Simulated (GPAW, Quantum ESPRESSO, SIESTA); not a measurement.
# Running wurtzite SiC, size series (300 atoms) with GPAW

Wanted: GPAW inputs and outputs for wurtzite SiC, size series (300 atoms), checked against a plane-wave reference.

Program: GPAW 26.7.0. Level of theory: the method is named at each step. Results are calculated unless marked as measured.

## (1) The structure

The cell holds 300 atoms: 150 Si and 150 C. Its edges and angles: a = 15.380 Å, b = 15.380 Å, c = 15.144 Å, α = 90.0°, β = 90.0°, γ = 120.0°. It derives from SiC (wurtzite), repeated 5×5×3. Wurtzite SiC (a = 3.076 Å, c = 5.048 Å), 5 x 5 x 3 conventional cells; every coordinate displaced by a Gaussian of 0.08 Å. Then every atom was moved at random, 0.03 Å r.m.s. a Cartesian component.

The yardstick, on the same geometry:

```
method                                           : Kohn-Sham DFT, PBE, SSSP efficiency 1.3.0 pseudopotentials, plane waves (Quantum ESPRESSO 7.5); sssp-pbe-1.3.0-efficiency, cutoffs 45/360 Ry, Γ point
r.m.s. force component                           : 2.92 eV/Å
longest force                                    : 22.06 eV/Å
pressure                                         : 11.13 GPa
gap (highest filled to lowest empty level) : 1.622 eV
time                                             : 1.6 h on 1 thread of Arm Neoverse V1, shared host
CPU time                                         : 1.6 h
```

## (2) PBE, LCAO dzp, h 0.25 Å

Method: Kohn-Sham DFT, PBE, PAW, atomic orbitals (dzp).

File run.py:

```python
import numpy as np
from ase.io import read
from gpaw import GPAW, FermiDirac
from ase.parallel import parprint as print

atoms = read("structure.xyz")
atoms.calc = GPAW(
    mode="lcao",
    basis="dzp",
    h=0.25,
    xc="PBE",
    kpts={"size": (1, 1, 1), "gamma": True},
    occupations=FermiDirac(0.05),
    maxiter=200,
    symmetry={"point_group": False},
    txt="gpaw.txt",
)
energy = atoms.get_potential_energy(force_consistent=True)
forces = atoms.get_forces()
print(f"energy {energy:.6f} eV")
print("forces (eV/A)")
for i, (a, f) in enumerate(zip(atoms, forces)):
    print(f"{i:4d} {a.symbol:2s} {f[0]:10.5f} {f[1]:10.5f} {f[2]:10.5f}")
print(f"Fermi level {atoms.calc.get_fermi_level():.4f} eV")
for k in range(len(atoms.calc.get_ibz_k_points())):
    for s in range(atoms.calc.get_number_of_spins()):
        e = atoms.calc.get_eigenvalues(kpt=k, spin=s)
        n = np.searchsorted(e, atoms.calc.get_fermi_level())
        print(f"k {k} spin {s} levels about the Fermi level:", np.round(e[max(n - 6, 0):n], 4).tolist(), "|", np.round(e[n:n + 6], 4).tolist())
```

File structure.xyz:

```xyz
300
Lattice="15.38000 0.00000 0.00000 -7.69000 13.31947 0.00000 0.00000 0.00000 15.14400" Properties=species:S:1:pos:R:3 pbc="T T T"
Si 0.16526 0.01558 0.03241
C -0.11835 1.85873 0.64937
Si -0.09320 1.83223 2.51557
C -0.00938 0.07805 3.07363
Si 0.03753 0.10815 5.02766
C 0.09128 1.85500 5.63402
Si 0.03322 1.98087 7.61864
C 0.00361 0.06247 8.18715
Si 0.16672 0.05754 10.17753
C 0.17526 1.60966 10.74588
Si 0.03253 1.71941 12.64918
C 7.64255 13.25620 13.33081
Si -1.56799 2.75580 0.06391
C -1.64858 4.41167 0.56563
Si -1.60998 4.42047 2.65565
C -1.54400 2.74541 3.25323
Si 13.66782 2.81374 5.04416
C -1.75063 4.25411 5.65901
Si -1.56338 4.44710 7.74510
C 13.80963 2.66616 8.13127
Si -1.56376 2.77884 9.99867
C -1.49455 4.17366 10.83992
Si -1.59814 4.41141 12.51455
C 13.75118 2.71198 13.30204
Si -3.08031 5.36002 15.03466
C -2.89429 6.97581 0.66467
Si -3.20742 7.03601 2.63354
C -3.10399 5.45619 3.26656
Si 12.13420 5.26678 5.05098
C -3.05685 7.20144 5.89798
Si -3.04770 7.25831 7.75963
C -2.98472 5.45552 8.24682
Si 12.12705 5.46778 10.15663
C -3.18197 7.06518 10.85689
Si -3.19566 7.07850 12.80198
C 12.28501 5.35190 13.16680
Si 10.66688 7.96491 15.04572
C -4.68067 9.81232 0.63771
Si -4.63476 9.72321 2.61401
C 10.63496 8.01619 3.05712
Si -4.57101 8.03204 4.97632
C -4.60593 9.94152 5.62918
Si -4.58239 9.86054 7.58033
C 10.69364 7.98622 8.33662
Si -4.43698 7.97756 10.07258
C -4.42090 9.60773 10.79676
Si -4.47581 9.91541 12.66432
C 10.82514 7.85223 13.35277
Si 9.23215 10.63613 15.05874
C -6.11924 12.28455 0.58198
Si -6.16577 12.39550 2.58720
C -6.12801 10.65584 3.10073
Si 9.08350 10.87308 5.08702
C -6.01766 12.49779 5.80424
Si -6.21314 12.34062 7.62970
C -6.10309 10.64332 8.17579
[... 240 atom lines left out ...]
Si 6.20383 10.59777 10.06819
C 6.10440 12.46583 10.80691
Si 6.16277 12.41668 12.60253
C 6.03527 10.63240 13.35413
```

On the command line:

```bash
> OMP_NUM_THREADS=1 mpirun -np 4 gpaw python run.py > output.txt
```

Output:

```text
energy -2032.284393 eV
forces (eV/A)
   0 Si   -3.22859   -0.33690    0.76744
   1 C     3.39439   -0.65180   -0.25725
   2 Si    0.28041   -0.73953    0.02395
   3 C     1.36165   -0.12930    2.29698
   4 Si   -0.25613   -0.95793    1.00529
   5 C    -3.14346    0.33001    1.74161
   6 Si    0.13502   -3.89357   -1.89591
   7 C    -0.25653   -0.23554    1.18881
   8 Si   -8.10885   -1.10456   -5.19566
   9 C    -2.91066    6.64488    2.23007
  10 Si   -1.15379    1.05229    0.45609
  11 C     1.86224    0.99218   -1.52727
  12 Si   -1.47393   -3.11240   -2.38371
  13 C     1.72768    2.29256    2.69338
  14 Si   -0.24390    2.31571   -2.44138
  15 C    -0.87654   -2.06177   -2.37394
  16 Si    2.03446  -11.07867   -0.98359
  17 C     1.84382   11.15706    4.67146
  18 Si    0.36575    0.83444   -3.05546
  19 C    -0.25666    0.47784    1.81817
  20 Si   -0.68571   -8.42724   -0.82060
  21 C     0.84444    8.06094   -2.20251
  22 Si    0.02839    0.45970    5.56852
  23 C     2.89622   -0.08447   -0.39474
[...]
292 Si   -0.02837   -0.18513   -2.47659
 293 C     0.58363    1.30599    1.33656
 294 Si    0.09261    0.87951   -1.43895
 295 C     0.65775    2.98268   -1.78587
 296 Si   -1.11854    1.07765    1.35921
 297 C     1.62902   -0.79654   -3.17552
 298 Si   -1.25736    0.81323    1.48064
 299 C     2.74133    2.66541   -3.34684
Fermi level 9.7408 eV
k 0 spin 0 levels about the Fermi level: [8.5047, 8.5278, 8.6535, 8.7177, 8.7733, 8.9093] | [10.5692, 10.7525, 10.8717, 10.9003, 10.9513, 10.9998]
```

gpaw.txt:

```text
Input parameters:
  mode=LCAO(),
  basis={'default': 'dzp'},
  h=0.25,
  kpts=MonkhorstPack(size=(1, 1, 1), gamma=True),
  maxiter=200,
  occupations=Occupations(name='fermi-dirac', width=0.05, fixmagmom=False),
  symmetry=Symmetry(point_group=False),
  xc=XC(name='PBE')
Unit cell  # Å
| periodic |         x |         y |         z |   lengths |     angles |
|----------|-----------|-----------|-----------|-----------|------------|
|      yes | 15.380000 |  0.000000 |  0.000000 | 15.380000 |  90.000000 |
|      yes | -7.690000 | 13.319470 |  0.000000 | 15.379999 |  90.000000 |
|      yes |  0.000000 |  0.000000 | 15.144000 | 15.144000 | 120.000001 |
Number of symmetries: 1
Symmetry operations  # r_c * U_cc + t_c -> r_c
|   | kind |            matrix            |
|---|------|------------------------------|
| 0 |  E   |  1, 0, 0,  0, 1, 0,  0, 0, 1 |
BZ-sampling:
  Number of BZ points: 1
  Number of IBZ points: 1
  Monkhorst-Pack size: [1, 1, 1]
[... lines left out ...]
        l=2, rc=6.6719 Bohr: d-type Gaussian polarization
      Number of RI-basis functions 0
Reference energy: -1337095.854855  # eV
eigensolver:
density mixing:
  MSR1-Mixer
occupation numbers:
  Fermi-Dirac:
    width: 0.0500  # eV
FastPoissonSolver using
    Stencil: 8*3+1=25 point O(h^6) finite-difference Laplacian
xc functional:
  name: PBE with 2 nearest neighbor stencil
interpolation: tri-quintic # 5. degree polynomial
convergence criteria:
- Maximum [total energy] change in last 3 cyles: 0.0005 eV / valence electron
- Maximum integral of absolute [dens]ity change: 0.0001 electrons / valence electron
- Maximum integral of absolute [eigenst]ate change: 4e-08 eV^2 / valence electron
maximum number of iterations: 200
SCF iterations
|iter     |      energy | eigst |  dens |
|---------|-------------|-------|-------|
|iter:   1|-2223.174316 |      c|       |
|iter:   2|-2176.994915 |      c| -0.61 |
|iter:   3|-2031.315488 |      c| -0.66 |
|iter:   4|-2033.778701 |      c| -1.36 |
|iter:   5|-2033.833892 |      c| -1.68 |
|iter:   6|-2032.355460 |      c| -1.82 |
|iter:   7|-2032.289973 |      c| -2.59 |
|iter:   8|-2032.285958c|      c| -3.01 |
|iter:   9|-2032.284826c|      c| -3.35 |
|iter:  10|-2032.284527c|      c| -3.66 |
|iter:  11|-2032.284397c|      c| -3.99 |
|iter:  12|-2032.284393c|      c| -4.51c|
Converged in 12 steps
Energy contributions relative to reference atoms: (reference = -1337095.854855)
Energy contributions:
  Kinetic:        2777.916952
  Coulomb:       -2236.946651
  Zero:             73.705204
  External:          0.000000
  Xc:            -2646.959898
  Entropy:          -0.000000
  Spinorbit:         0.000000
  ----------------------------
  Free energy:   -2032.284393
  Extrapolated:  -2032.284393
dipole moment: (-18.189555, -207.251154, 60.731624)  # |e|*Ang
Fermi level: 9.741
Eigenvalues  # (at kpt = [0.000, 0.000, 0.000])
| band index |      eig [eV] | occ [0-2] |
|------------|---------------|-----------|
|          0 |        -7.497 |     2.000 |
|        ... |               |           |
|        592 |         8.434 |     2.000 |
|        593 |         8.447 |     2.000 |
[...]
|        607 |        11.082 |     0.000 |
|        ... |               |           |
|        723 |        13.968 |     0.000 |
Gap: 1.660 eV
Transition (v -> c):
  (s=0, k=0, n=599, [0.00, 0.00, 0.00]) -> (s=0, k=0, n=600, [0.00, 0.00, 0.00])
No difference between direct/indirect transitions
```

Banners, paths, timers and routine set-up lines are dropped from the logs unmarked, and long logs keep their key lines alone; longer cuts are marked.

Numbers from this run, and their distance from the reference:

| Item | Value |
| --- | --- |
| r.m.s. force component | 3.048 eV/Å |
| r.m.s. difference of force components | 142.4 meV/Å |
| longest difference of force vectors | 785.4 meV/Å |
| force difference over r.m.s. force | 4.877 % |
| slope of forces against the reference's | 1.044 |
| correlation of force components | 0.9998 |
| gap (highest filled to lowest empty level) | 1.66 eV |
| gap difference | 0.0379 eV |

This is a coarse setting, run to see what it loses.

Length of the force difference by element (eV/Å):

| element | atoms | mean | most |
| --- | --- | --- | --- |
| C | 150 | 0.23 | 0.75 |
| Si | 150 | 0.21 | 0.79 |

Levels nearest the highest filled one (eV from it): -0.40, -0.38, -0.26, -0.19, -0.14, 0.00, 1.66, 1.84, 1.96, 1.99, 2.04, 2.09.

Local excerpt of 9 atoms (numbers count through the whole input) about C6, picked at random; x, y, z are measured from there.

| atom | x | y | z | distance (Å) | bonds | Fx | Fy | Fz (eV/Å) |
| --- | --- | --- | --- | --- | --- | --- | --- | --- |
| C6 | 0.00 | 0.00 | 0.00 | 0.00 | 4 | -3.14 | 0.33 | 1.74 |
| Si77 | 1.37 | 0.96 | -0.55 | 1.76 | 4 | 0.56 | -8.95 | -3.54 |
| Si5 | -0.05 | -1.75 | -0.61 | 1.85 | 4 | -0.26 | -0.96 | 1.01 |
| Si7 | -0.06 | 0.13 | 1.98 | 1.99 | 4 | 0.14 | -3.89 | -1.90 |
| Si17 | -1.80 | 0.96 | -0.59 | 2.13 | 4 | 2.03 | -11.08 | -0.98 |
| C78 | 1.58 | 2.44 | -0.01 | 2.91 | 4 | -3.52 | 7.99 | 4.26 |
| C76 | 1.34 | 0.75 | -2.48 | 2.92 | 4 | 1.95 | -1.47 | 1.60 |
| C66 | 3.00 | 0.01 | 0.10 | 3.00 | 4 | -3.33 | -2.49 | -3.92 |
| C16 | -1.64 | 0.89 | -2.38 | 3.02 | 4 | -0.88 | -2.06 | -2.37 |

Atoms are counted from 1 here, from 0 in the log.

Forces lie 4.9 % from the reference's.

The forces add up to 0.95 eV/Å instead of zero, usually a sign of too coarse a grid.

## (3) PBE, LCAO szp(dzp), h 0.2 Å

Method: Kohn-Sham DFT, PBE, PAW, atomic orbitals (szp(dzp)).

run.py: that of step 2 with these lines changed.

```diff
@@ -8,4 +8,4 @@
     mode="lcao",
-    basis="dzp",
-    h=0.25,
+    basis="szp(dzp)",
+    h=0.2,
     xc="PBE",
```

structure.xyz is that of step 2.

Output:

```text
energy -2030.120404 eV
forces (eV/A)
   0 Si   -3.35174   -0.37271    0.88711
   1 C     3.43138   -0.66390   -0.27054
   2 Si    0.30804   -0.78182   -0.00029
   3 C     1.36006   -0.16708    2.22120
   4 Si   -0.32042   -0.95516    1.10327
   5 C    -3.21309    0.43659    1.71394
   6 Si    0.24676   -4.04047   -1.96660
   7 C    -0.29187   -0.17891    1.23794
   8 Si   -8.28183   -1.06320   -5.26614
   9 C    -2.97439    6.62339    2.12974
  10 Si   -1.27113    1.13540    0.49232
  11 C     1.89421    1.01192   -1.47701
[...]
295 C     0.64838    2.85840   -1.77762
 296 Si   -1.08247    1.18505    1.47631
 297 C     1.72693   -0.80373   -3.22154
 298 Si   -1.24334    0.90882    1.40502
 299 C     2.63617    2.64964   -3.31809
Fermi level 9.6795 eV
k 0 spin 0 levels about the Fermi level: [8.3605, 8.39, 8.512, 8.5686, 8.6186, 8.7831] | [10.5749, 10.7456, 10.8719, 10.9244, 10.9538, 11.0239]
```

gpaw.txt:

```text
Input parameters:
  mode=LCAO(),
  basis={'default': 'szp(dzp)'},
  h=0.2,
  kpts=MonkhorstPack(size=(1, 1, 1), gamma=True),
  maxiter=200,
  occupations=Occupations(name='fermi-dirac', width=0.05, fixmagmom=False),
  symmetry=Symmetry(point_group=False),
  xc=XC(name='PBE')
[... lines left out ...]
  Fermi-Dirac:
[... lines left out ...]
convergence criteria:
- Maximum [total energy] change in last 3 cyles: 0.0005 eV / valence electron
[... lines left out ...]
Converged in 11 steps
[... lines left out ...]
  Free energy:   -2030.120404
[... lines left out ...]
dipole moment: (-27.980390, -201.815877, 59.838120)  # |e|*Ang
Fermi level: 9.679
Eigenvalues  # (at kpt = [0.000, 0.000, 0.000])
| band index |      eig [eV] | occ [0-2] |
|------------|---------------|-----------|
|          0 |        -7.636 |     2.000 |
|        ... |               |           |
|        592 |         8.282 |     2.000 |
|        593 |         8.296 |     2.000 |
[...]
|        607 |        11.082 |     0.000 |
|        ... |               |           |
|        723 |        14.052 |     0.000 |
Gap: 1.792 eV
Transition (v -> c):
  (s=0, k=0, n=599, [0.00, 0.00, 0.00]) -> (s=0, k=0, n=600, [0.00, 0.00, 0.00])
No difference between direct/indirect transitions
```

Compared with the plane-wave run:

```yaml
r_m_s_force_component: 3.077 eV/Å
r_m_s_difference_of_force_components: 190.4 meV/Å
longest_difference_of_force_vectors: 742.3 meV/Å
force_difference_over_r_m_s_force: 6.521 %
slope_of_forces_against_the_reference_s: 1.053
correlation_of_force_components: 0.9994
spacing_of_highest_filled_and_lowest_empty_level: 1.792 eV
gap_difference: 0.1698 eV
```

This is a coarse setting, run to see what it loses.

Against the first run (4.9 %), the force difference from the reference is 6.5 %.

## (4) Side by side

Differences are against the plane-wave reference, forces as r.m.s. over components; share is that over the reference's r.m.s. force, slope the least-squares factor from reference forces to these. Total energies of different programs have different zeros and aren't compared.

| run | Δ force, r.m.s. (meV/Å) | share (%) | slope | Δ gap (eV) | cores | CPU time | memory (GiB) |
| --- | --- | --- | --- | --- | --- | --- | --- |
| reference | - | - | - | - | 1 | 1.6 h | 16 |
| GPAW PBE, LCAO dzp, h 0.25 Å (coarse) | 142 | 4.88 | 1.044 | 0.0379 | 4 | - | - |
| GPAW PBE, LCAO szp(dzp), h 0.2 Å (coarse) | 190 | 6.52 | 1.053 | 0.170 | 4 | - | - |

Rows marked coarse were listed beforehand as settings not expected to be converged; some can still land near the reference.

CPU time is summed over cores on a shared host, where runs went side by side, so it is rough.

## (5) What came out

```
nearest in forces : GPAW PBE, LCAO dzp, h 0.25 Å (coarse), 4.9 %
```

In words: Runs with settings chosen to be coarse differ by 4.9 % (GPAW PBE, LCAO dzp, h 0.25 Å) to 6.5 % (GPAW PBE, LCAO szp(dzp), h 0.2 Å), their programs' other errors included. Of the electronic-structure runs, GPAW PBE, LCAO dzp, h 0.25 Å comes nearest, at 4.9 %. At the same functional, gaps differ from the reference's 1.62 eV by between +0.04 and +0.17 eV. These are spacings on the run's k-points, which needn't hold the band edges. The reference's stress is far from hydrostatic: its diagonal is 9.5, 13.1, 10.8 GPa, compression counted positive. The reference's pressure of 11 GPa belongs to a cell and atoms that aren't relaxed at this level. The electronic-structure runs sample only Γ, in a cell whose shortest periodic width is 13 Å.

[Also dropped from logs without a mark: logging warnings of Python, and SIESTA's first energy breakdown and zero terms.]

[Logs are printed without paths, hosts, clocks, repeated set-up lines and the standing remarks that a program may print on its own settings, such as how far it seeks lower states.]

[Hosts, paths, dates, database ids (printed as entryN), source tags and the programs' standing remarks are cut or masked in the printed files.]
